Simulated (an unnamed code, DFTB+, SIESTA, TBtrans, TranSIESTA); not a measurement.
## Green-function transport: 1,2-ethanediamine between two Ag chains (relaxed at zero bias, lead layers held)

Which level of theory is enough for the transmission of 1,2-ethanediamine between two Ag chains (relaxed at zero bias, lead layers held)? The current runs along the third cell vector; the first and last atoms are layers of the leads.

Calculated with SIESTA 5.4.2, the unnamed code, TranSIESTA 5.4.2, TBtrans 5.4.2 and DFTB+ 25.1; PBE, numerical atomic orbitals (DZP), PseudoDojo norm-conserving files converted to PSML; other levels are named step by step, in the first sound run; inputs show where later runs differ.

### 1. The starting structure

The cell holds 22 atoms: 10 Ag, 2 N, 8 H and 2 C. Its edges and angles: a = 9.000 Å, b = 9.000 Å, c = 31.655 Å, α = 90.0°, β = 90.0°, γ = 90.0°. Regions: left electrode layer, 3 atoms (3 Ag); scattering region, 16 atoms (4 Ag, 2 N, 8 H and 2 C); right electrode layer, 3 atoms (3 Ag). Vacuum lies along a and b. The structure's axis is c.

### 2. Relaxation with the leads held

The cell was put together by a script, and a conductance hangs on how the channel binds, so the channel relaxes first, in a cell of fixed length. The input lists the atoms that are held; the electrode layers are among them, since they must match the electrode run.

The input, RELAX.fdf:

```
SystemLabel RELAX
NumberOfAtoms 22
NumberOfSpecies 4
%block ChemicalSpeciesLabel
  1 47 Ag
  2 7 N
  3 1 H
  4 6 C
%endblock ChemicalSpeciesLabel
LatticeConstant 1.0 Ang
%block LatticeVectors
  9.000000 0.000000 0.000000
  0.000000 9.000000 0.000000
  0.000000 0.000000 31.654502
%endblock LatticeVectors
AtomicCoordinatesFormat Ang
%block AtomicCoordinatesAndAtomicSpecies
  4.500000 4.500000 1.330000 1
  4.500000 4.500000 3.990000 1
  4.500000 4.500000 6.650000 1
  4.500000 4.500000 9.310000 1
  4.500000 4.500000 11.970000 1
  3.982344 4.500000 14.005198 2
  3.369010 5.313598 14.050583 3
  3.369019 3.686391 14.050589 3
  5.528361 5.381606 15.096259 3
  5.528366 3.618415 15.096269 3
  4.880344 4.500009 15.157919 4
  4.119662 4.500017 16.496582 4
  3.471630 3.618431 16.558237 3
  3.471655 5.381620 16.558237 3
  5.630985 3.686398 17.603914 3
  5.630991 5.313607 17.603927 3
  5.017660 4.500005 17.649305 2
  4.500000 4.500000 19.684502 1
  4.500000 4.500000 22.344502 1
  4.500000 4.500000 25.004502 1
  4.500000 4.500000 27.664502 1
  4.500000 4.500000 30.324502 1
%endblock AtomicCoordinatesAndAtomicSpecies
XC.Functional GGA
XC.Authors PBE
PAO.BasisSize DZP
PAO.EnergyShift 0.01 Ry
PAO.SplitNorm 0.15
Mesh.Cutoff 300 Ry
ElectronicTemperature 800 K
Spin non-polarized
MaxSCFIterations 100
SCF.MustConverge false
SCF.DM.Tolerance 0.0002
SCF.H.Tolerance 0.002 eV
SCF.Mixer.Method Pulay
SCF.Mixer.Weight 0.1
SCF.Mixer.History 10
WriteMullikenPop 1
%block kgrid.MonkhorstPack
  1 0 0 0.0
  0 1 0 0.0
  0 0 3 0.0
%endblock kgrid.MonkhorstPack
MD.TypeOfRun Broyden
MD.Steps 40
MD.MaxForceTol 0.05 eV/Ang
MD.MaxDispl 0.15 Ang
Geometry.Must.Converge false
WriteForces true
WriteMDXmol true
%block Geometry.Constraints
  atom [1 -- 3]
  atom [20 -- 22]
%endblock Geometry.Constraints
```

The run is started by

```
OMP_NUM_THREADS=1 mpirun -n 2 siesta RELAX.fdf > relax.out
```

The log of the run:

```text
[set-up: chosen lines alone; mixer, timer, moment and ruler lines and repeats of a warning are left out throughout]
                           *  WELCOME TO SIESTA  *
reinit: Reading from file RELAX.fdf
reinit: System Label: RELAX
Semicore shell(s) with  8 electrons included in the valence for Ag
%block PAO.Basis                 # Define Basis set
# WARNING: This information might be incomplete!
Ag                    5                    # Species label, number of l-shells
 n=4   0   1                         # n, l, Nzeta
   2.481
   1.000
 n=5   0   2                         # n, l, Nzeta
   6.899      5.057
   1.000      1.000
 n=4   1   1                         # n, l, Nzeta
   2.799
   1.000
 n=5   1   1                         # n, l, Nzeta
   6.899
   1.000
 n=4   2   2                         # n, l, Nzeta
   4.369      2.859
   1.000      1.000
N                     2                    # Species label, number of l-shells
 n=2   0   2                         # n, l, Nzeta
   3.944      2.617
   1.000      1.000
 n=2   1   2 P   1                   # n, l, Nzeta, Polarization, NzetaPol
   4.781      3.167
   1.000      1.000
H                     1                    # Species label, number of l-shells
 n=1   0   2 P   1                   # n, l, Nzeta, Polarization, NzetaPol
   5.233      3.529
   1.000      1.000
C                     2                    # Species label, number of l-shells
 n=2   0   2                         # n, l, Nzeta
   4.484      3.048
   1.000      1.000
 n=2   1   2 P   1                   # n, l, Nzeta, Polarization, NzetaPol
   5.436      3.692
   1.000      1.000
%endblock PAO.Basis
siesta: System type = chain
initatomlists: Number of atoms, orbitals, and projectors:     22   282   252
redata: Spin configuration                          = none
redata: Mesh Cutoff                                 =   300.0000 Ry
redata: Max. number of SCF Iter                     =      100
Total number of electrons:   216.000000
siesta: k-grid: Number of k-points = 2
  [ 1 -- 3 ]
  [ 20 -- 22 ]
                        Begin Broyden opt. move =      0
Attempting to read DM from file... Failed...
InitMesh: MESH = 96 x 96 x 360 = 3317760
InitMesh: Mesh cutoff (required, used) =   300.000   314.456 Ry
[...]
iscf     Eharris(eV)        E_KS(eV)     FreeEng(eV)     dDmax    Ef(eV) dHmax(eV)
   scf:    1   -43040.679046   -43121.619290   -43121.917668  1.834624 -2.128086 16.985635
   scf:    2   -43176.712735   -43152.954918   -43153.017256  0.949463 -2.899551 12.352430
   scf:    3   -43169.983450   -43163.144863   -43163.173713  0.447525 -3.151986  6.002948
   scf:    4   -43168.321968   -43166.091372   -43166.120363  0.197442 -3.314770  3.374109
   scf:    5   -43167.324173   -43166.790630   -43166.820550  0.087051 -3.380895  1.428186
   scf:    6   -43167.064498   -43167.019758   -43167.053815  0.069812 -3.348797  0.764997
   scf:    7   -43167.054663   -43167.049673   -43167.084415  0.034829 -3.351655  0.412028
   scf:    8   -43167.060141   -43167.055237   -43167.089908  0.008608 -3.342298  0.310545
   scf:    9   -43167.062854   -43167.060215   -43167.094766  0.015963 -3.324115  0.083012
   scf:   10   -43167.060851   -43167.061060   -43167.095391  0.005568 -3.325083  0.067137
   scf:   11   -43167.061143   -43167.061147   -43167.095584  0.002251 -3.327810  0.013828
   scf:   12   -43167.061203   -43167.061187   -43167.095593  0.001498 -3.329016  0.010133
[... 68 or more further cycles, with the geometry moves between them ...]
   scf:    5   -43167.539696   -43167.539695   -43167.573670  0.000148 -3.403709  0.000636
SCF Convergence by DM+H criterion
max |DM_out - DM_in|         :     0.0001476342
max |H_out - H_in|      (eV) :     0.0006360966
SCF cycle converged after 5 iterations
[...]
siesta: E_KS(eV) =           -43167.5397
[...]
Max    0.057781    constrained
[...]
Begin Broyden opt. move =      9
[...]
InitMesh: MESH = 96 x 96 x 360 = 3317760
InitMesh: Mesh cutoff (required, used) =   300.000   314.456 Ry
[...]
iscf     Eharris(eV)        E_KS(eV)     FreeEng(eV)     dDmax    Ef(eV) dHmax(eV)
   scf:    1   -43167.538181   -43167.542436   -43167.576417  0.004459 -3.400425  0.103453
   scf:    2   -43167.493300   -43167.526940   -43167.560884  0.032423 -3.413857  0.461326
   scf:    3   -43167.544643   -43167.542832   -43167.576794  0.027976 -3.402822  0.030633
   scf:    4   -43167.542937   -43167.542895   -43167.576831  0.001047 -3.404312  0.003721
   scf:    5   -43167.542903   -43167.542899   -43167.576834  0.000158 -3.404551  0.001951
SCF Convergence by DM+H criterion
max |DM_out - DM_in|         :     0.0001583552
max |H_out - H_in|      (eV) :     0.0019510702
SCF cycle converged after 5 iterations
[...]
siesta: E_KS(eV) =           -43167.5429
[...]
Max    0.051209    constrained
[...]
Begin Broyden opt. move =     10
[...]
InitMesh: MESH = 96 x 96 x 360 = 3317760
InitMesh: Mesh cutoff (required, used) =   300.000   314.456 Ry
[...]
iscf     Eharris(eV)        E_KS(eV)     FreeEng(eV)     dDmax    Ef(eV) dHmax(eV)
   scf:    1   -43167.579092   -43167.545945   -43167.580010  0.004019 -3.404659  0.051338
   scf:    2   -43167.542255   -43167.544877   -43167.578904  0.010306 -3.408589  0.136281
   scf:    3   -43167.546232   -43167.546073   -43167.580127  0.008677 -3.405540  0.011606
   scf:    4   -43167.546089   -43167.546082   -43167.580135  0.000228 -3.405705  0.004837
   scf:    5   -43167.546088   -43167.546085   -43167.580138  0.000129 -3.405786  0.002445
   scf:    6   -43167.546085   -43167.546085   -43167.580140  0.000139 -3.405816  0.001176
SCF Convergence by DM+H criterion
max |DM_out - DM_in|         :     0.0001386322
max |H_out - H_in|      (eV) :     0.0011760175
SCF cycle converged after 6 iterations
[...]
siesta: E_KS(eV) =           -43167.5461
[...]
Max    0.041172    constrained
[...]
outcoor: Relaxed atomic coordinates (Ang):
[...]
siesta: Final energy (eV):
siesta:  Band Struct. =   -6312.477359
siesta:       Kinetic =   15256.041253
siesta:       Hartree =   33424.349363
siesta:         Edftu =       0.000000
siesta:       Eso     =       0.000000
siesta:    Ext. field =       0.000000
siesta:         Exch. =   -6302.364248
siesta:         Corr. =    -363.352356
siesta:     Bulk bias =       0.000000
siesta:   Exch.-corr. =   -6665.716604
siesta:  Ion-electron =  -82728.340504
siesta:       Ion-ion =   -2453.879594
siesta:       Ekinion =       0.000000
siesta: D3 dispersion =       0.000000
siesta:         Total =  -43167.546085
siesta:         Fermi =      -3.405816
siesta: Atomic forces (eV/Ang):
siesta:      1   -0.000728    0.000000   -0.156460
siesta:      2   -0.004389    0.000002    0.176430
siesta:      3    0.021232   -0.000007   -0.630075
siesta:      4    0.000473   -0.000022    0.019789
siesta:      5    0.012651    0.000078    0.006463
siesta:      6   -0.015661   -0.035689   -0.009385
siesta:      7   -0.037259    0.027720   -0.036267
siesta:      8   -0.015984    0.003971   -0.039862
siesta:      9   -0.018790   -0.007699   -0.029806
siesta:     10   -0.016247    0.001322   -0.032105
siesta:     11   -0.040538    0.011211   -0.010968
siesta:     12    0.041172   -0.000828    0.011335
siesta:     13    0.017444    0.004523    0.031349
siesta:     14    0.017367   -0.004196    0.030650
siesta:     15    0.025411   -0.009968    0.038335
siesta:     16    0.028946    0.015079    0.037795
siesta:     17    0.014122   -0.005601    0.009010
siesta:     18   -0.012640    0.000014   -0.006497
siesta:     19   -0.000474   -0.000004   -0.019766
siesta:     20   -0.021233   -0.000001    0.630071
siesta:     21    0.004389    0.000000   -0.176432
siesta:     22    0.000728   -0.000000    0.156460
siesta: ----------------------------------------
siesta:    Tot   -0.000006   -0.000095    0.000063
[...]
WARNING: BASIS_ENTHALPY and BASIS_HARRIS_ENTHALPY files are deprecated. They will be removed in future releases.
[...]
Mulliken Atomic Populations:
Atom #   charge [q] valence [e]  Species
     1    -0.004650   19.004650  Ag
     2    -0.011342   19.011342  Ag
     3    -0.012051   19.012051  Ag
     4    -0.114154   19.114154  Ag
     5    -0.028406   19.028406  Ag
     6     0.330563    4.669437  N
     7    -0.100536    1.100536  H
     8    -0.100273    1.100273  H
     9    -0.159857    1.159857  H
    10    -0.159866    1.159866  H
    11     0.360569    3.639431  C
    12     0.360581    3.639419  C
    13    -0.159867    1.159867  H
    14    -0.159859    1.159859  H
    15    -0.100392    1.100392  H
    16    -0.100434    1.100434  H
    17     0.330572    4.669428  N
    18    -0.028404   19.028404  Ag
    19    -0.114154   19.114154  Ag
    20    -0.012049   19.012049  Ag
    21    -0.011343   19.011343  Ag
    22    -0.004649   19.004649  Ag
--------------------
 Total     0.000000
[...]
Job completed
Job completed
```

It took 8.4 min on 2 MPI ranks of Intel Xeon at 2.50GHz (Skylake/Cascade Lake), shared host; peak memory 0.9 GiB.

The steps of the relaxation:

| step | energy less that of the first step (eV) |
| --- | --- |
| 1 | 0.0000 |
| 2 | -0.2228 |
| 3 | -0.3068 |
| 4 | -0.3856 |
| 5 | -0.4070 |
| 6 | -0.4314 |
| 7 | -0.4707 |
| 8 | -0.4782 |
| 9 | -0.4785 |
| 10 | -0.4817 |

The atoms that moved most (Å):

| atom | dx | dy | dz | length |
| --- | --- | --- | --- | --- |
| Ag18 | -0.060 | 0.000 | 0.207 | 0.215 |
| Ag5 | 0.060 | 0.000 | -0.207 | 0.215 |
| Ag4 | 0.002 | 0.000 | -0.076 | 0.076 |
| Ag19 | -0.002 | 0.000 | 0.076 | 0.076 |
| H8 | -0.052 | -0.015 | -0.026 | 0.060 |
| H15 | 0.052 | -0.015 | 0.026 | 0.060 |
| H16 | 0.052 | 0.015 | 0.027 | 0.060 |
| H7 | -0.052 | 0.014 | -0.027 | 0.060 |

The relaxed structure:

```cif
data_structure
_symmetry_space_group_name_H-M 'P 1'
_symmetry_Int_Tables_number 1
_cell_length_a 9.0000
_cell_length_b 9.0000
_cell_length_c 31.6545
_cell_angle_alpha 90.000
_cell_angle_beta 90.000
_cell_angle_gamma 90.000
_cell_volume 2564.01
loop_
_atom_site_label
_atom_site_type_symbol
_atom_site_fract_x
_atom_site_fract_y
_atom_site_fract_z
_atom_site_occupancy
Ag1 Ag 0.50000 0.50000 0.04202 1
Ag2 Ag 0.50000 0.50000 0.12605 1
Ag3 Ag 0.50000 0.50000 0.21008 1
Ag4 Ag 0.50027 0.50000 0.29172 1
Ag5 Ag 0.50662 0.50000 0.37161 1
N6 N 0.43747 0.50004 0.44197 1
H7 H 0.36855 0.59200 0.44304 1
H8 H 0.36853 0.40797 0.44304 1
H9 H 0.61395 0.59948 0.47583 1
H10 H 0.61394 0.40053 0.47583 1
C11 C 0.53996 0.49999 0.47844 1
C12 C 0.46004 0.50000 0.52156 1
H13 H 0.38605 0.40052 0.52417 1
H14 H 0.38606 0.59948 0.52417 1
H15 H 0.63146 0.40798 0.55696 1
H16 H 0.63146 0.59201 0.55696 1
N17 N 0.56253 0.50001 0.55803 1
Ag18 Ag 0.49338 0.50000 0.62839 1
Ag19 Ag 0.49973 0.50000 0.70828 1
Ag20 Ag 0.50000 0.50000 0.78992 1
Ag21 Ag 0.50000 0.50000 0.87395 1
Ag22 Ag 0.50000 0.50000 0.95798 1
```

Numbers from this step:

```
free energy                            : -43167.5801 eV
Fermi energy                           : -3.406 eV
orbitals                               : 282
largest force component on a free atom : 0.04117 eV/Å
geometry steps                         : 11
```

The path lists 10 of the run's 11 geometries; the energy of the last one is missing from the table. From the first geometry to the last the energy changes by -0.485 eV.

[end of part 1 of 5]

[Logs are printed without paths, hosts, clocks, repeated set-up lines and the standing remarks that a program may print on its own settings, such as how far it seeks lower states.]

[Hosts, paths, dates, database ids (printed as entryN), source tags and the programs' standing remarks are cut or masked in the printed files.]

[The hand estimate by Mott's formula is printed only where it lies within 25 % of the full integral.]
